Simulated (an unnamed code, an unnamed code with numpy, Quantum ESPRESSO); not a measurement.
# MgI2 (invented, fluorite type): band edges in two programs, part 2 of 2

Wanted: the same band-edge quantities of MgI2 (invented, fluorite type) from two programs at one cell.

Quantum ESPRESSO 7.5 and the unnamed code; DFT PBE, scalar-relativistic, plane waves, GBRV ultrasoft pseudopotentials (the session's first sound run).

So far, gap on the ground-state mesh (eV): step 2 (ground state, Quantum ESPRESSO) 0.588; step 9 (bands over the whole zone, the unnamed code, PBE) 0.597; step 10 (effective masses, the unnamed code, PBE) 0.597.

**11. Transport from the interpolated bands, the unnamed code (continued)**

Mean of the diagonal. The Seebeck coefficient by p-type doping:

| p-type doping (cm^-3) | 300 K (μV/K) | 600 K (μV/K) | 900 K (μV/K) |
| --- | --- | --- | --- |
| 1.0e17 | 801 | 25 | -105 |
| 1.0e18 | 602 | 636 | 14.1 |
| 3.0e18 | 508 | 588 | 264 |
| 1.0e19 | 405 | 490 | 476 |
| 3.0e19 | 312 | 397 | 441 |
| 1.0e20 | 213 | 295 | 345 |
| 3.0e20 | 132 | 206 | 255 |
| 1.0e21 | 66.7 | 119 | 162 |

The hot, lightly doped rows show conduction by both carriers. Its onset is set by the gap, which a semilocal level does not get right.

Settings: bands on 14×14×14 points, 692 star functions (5 a point), sums on 90×90×90; no shift of the gap.

The thermal density-of-states mass of electrons, 0.17 mₑ, agrees with 0.16 mₑ from the curvature and the valley count.

**12. Deformation potentials, the unnamed code**

Numbers from this step:

| Property | Result |
| --- | --- |
| bulk modulus | 28.7 GPa |
| conduction volume potential | -1.219 eV, from the deepest semicore band |
| valence volume potential | 0.637 eV, from the deepest semicore band |
| C12 | 0.4 GPa |
| C44 | -17.1 GPa |
| Ξu of the X valleys | 5.693 eV, Herring-Vogt Xi_u of that conduction valley |
| effective acoustic potentials | 1.22 eV, electrons, as the scattering model takes them: the volume part, with a shear part where a uniaxial potential or b and d were obtained; below cubic symmetry the r.m.s. over the strain directions that were run, each counted once |
| volume deformation potential of the gap | -1.856 eV, dE_gap/dlnV |
| pressure coefficient of the gap | 64.6 meV/GPa |

Central differences at +-0.005; hydro per unit volume strain; trig: xy = yz = xz; mean over a degenerate set; potential at the nuclei: smooth potential under a Gaussian of 0.2 Å, mean over atoms; neither reference gives absolute potentials. Deformation, by row:

| strain | band | point | kx (Å⁻¹) | ky (Å⁻¹) | kz (Å⁻¹) | dE/d(strain), from the electrostatic potential at the nuclei (eV) | the same from the deepest semicore band (eV) | lowest branch less the mean (eV) | highest branch less the mean (eV) |
| --- | --- | --- | --- | --- | --- | --- | --- | --- | --- |
| hydro | conduction | Γ | 0 | 0 | 0 | -3.534 | -1.219 | - | - |
| hydro | conduction | X | -0.835 | 0 | 0 | 0.488 | 2.803 | - | - |
| hydro | valence | X | -0.835 | 0 | 0 | -1.678 | 0.637 | - | - |
| zz | conduction | Γ | 0 | 0 | 0 | -3.536 | -1.219 | - | - |
| zz | conduction | X | -0.835 | 0 | 0 | -1.413 | 0.904 | - | - |
| zz | conduction | X | 0 | 0 | -0.835 | 4.28 | 6.597 | - | - |
| zz | valence | X | -0.835 | 0 | 0 | 1.045 | 3.362 | - | - |
| zz | valence | X | 0 | 0 | -0.835 | -7.132 | -4.815 | - | - |
| trig | conduction | Γ | 0 | 0 | 0 | -0.013 | -0.006 | - | - |
| trig | conduction | X | -0.835 | 0 | 0 | -0.012 | -0.005 | - | - |
| trig | valence | X | -0.835 | 0 | 0 | -0.001 | 0.006 | - | - |

One per cent more volume, by uniform scaling, moves the gap of 0.60 eV by -19 meV.

**13. Zone-centre phonons and dielectric response, the unnamed code**

The force constants come from the linear response of the density to a displacement.

This step: DFT PBE, scalar-relativistic, plane waves, PAW (unnamed code).

The input, input.yaml:

```yaml
crystal:
  lattice:
    - [0.0, 3.763821649, 3.763821649]
    - [3.763821649, 0.0, 3.763821649]
    - [3.763821649, 3.763821649, 0.0]
  atoms:
    - { symbol: Mg, position: [0.0, 0.0, 0.0] }
    - { symbol: I, position: [0.25, 0.25, 0.25] }
    - { symbol: I, position: [0.75, 0.75, 0.75] }
kpoints:
  mp_grid: { grid: [8, 8, 8] }
hamiltonian:
  xc: pbe
scf:
  occupations: { method: fixed }
output:
  eigenvalues: true
phonons:
  method: dfpt
  dielectric: true
  rigid_motions: translations
```

Run with:

```bash
$ dft run input.yaml --threads 4 --pin off --max-ram 9216MiB --backend cpu --events-out ev --progress --plain --runs-dir out
```

Wall time 58 s (4 threads of Arm Neoverse V1, shared host); peak memory 1.3 GiB; 3.7 min of CPU time.

This step gave:

- VBM k: -0.5, 0, -0.5
- CBM k: 0, 0, 0
- ε static absent: unstable_at_gamma
- point group: m-3m

ε∞:

```
5.45 0.00 0.00
0.00 5.45 0.00
0.00 0.00 5.45
```

Born charge (rows field, columns displacement) (e), principal values of the symmetric part by kind of site:

```
atom  atoms with these values    low  middle   high   mean
 Mg1                        1   2.97    2.97   2.97   2.97
  I2                        2  -1.49   -1.49  -1.49  -1.49
```

In full for Mg1:

```
2.97 0.00 0.00
0.00 2.97 0.00
0.00 0.00 2.97
```

Transverse modes. Lines of the infrared spectrum (strongest = 100):

```
position (cm⁻¹)  label  IR intensity ((D/A)^2/amu), degenerate modes summed, relative
            -43    T1u                                                            100
             83    T2g                                                            0.0
```

The ε∞ is isotropic, 5.45. Mean Born charge (rows field, columns displacement): Mg1 2.97, I2 -1.49 e.

**14. Outcome**

```json
{"gap": "0.588 (Quantum ESPRESSO), 0.597 (unnamed code) eV", "electron conductivity mass": "0.158 (Quantum ESPRESSO), 0.159 (unnamed code) mₑ", "Seebeck, n-type 1e19 cm⁻³, 300 K": "-101 (Quantum ESPRESSO), -101 (unnamed code) µV/K", "Seebeck, p-type 1e19 cm⁻³, 300 K": "405 (Quantum ESPRESSO), 405 (unnamed code) µV/K", "volume deformation potential of the gap": "-1.85 (Quantum ESPRESSO), -1.86 (unnamed code) eV", "pressure coefficient of the gap": "64 (Quantum ESPRESSO), 64.6 (unnamed code) meV/GPa", "bulk modulus": "28.8 (Quantum ESPRESSO), 28.7 (unnamed code) GPa", "C44": "-16.8 (Quantum ESPRESSO), -17.1 (unnamed code) GPa", "ε∞": "5.52 (Quantum ESPRESSO), 5.45 (unnamed code)"}
```

In words: The gaps differ by 9 meV. Among the quantities of the table that exceed 0.2 in their units, and the masses, the largest relative difference is in the C44 (1.8 %), and the median over these 9 is 0.6 %. The programs use different potentials, which explains part of the differences. Potentials of a single edge depend on each program's reference level, so only differences of edges are ranked here. With so small a gap, the hot and lightly doped rows show conduction by both carriers that a wider gap would put off. The runs shown took, of CPU time, 4.3 min in the unnamed code, on shared hosts. The structure was relaxed in Quantum ESPRESSO beforehand. The strained runs behind the potentials are not shown. Semilocal functionals usually give gaps that are too small, and light masses that are too light along with them. Spin–orbit coupling is left out, which can shift and split bands of the heavier elements. The structure was built on a prototype and is not known to exist; its stability against other structures was not tested. A zone-centre mode is imaginary: this structure is unstable and would distort. An elastic constant combination is negative: this structure is mechanically unstable.

[Launcher and loader lines and one remark on files are left out of these logs.]

[Logs are printed without paths, hosts, clocks, repeated set-up lines and the standing remarks that a program may print on its own settings, such as how far it seeks lower states.]

[Hosts, paths, dates, database ids (printed as entryN), source tags and the programs' standing remarks are cut or masked in the printed files.]
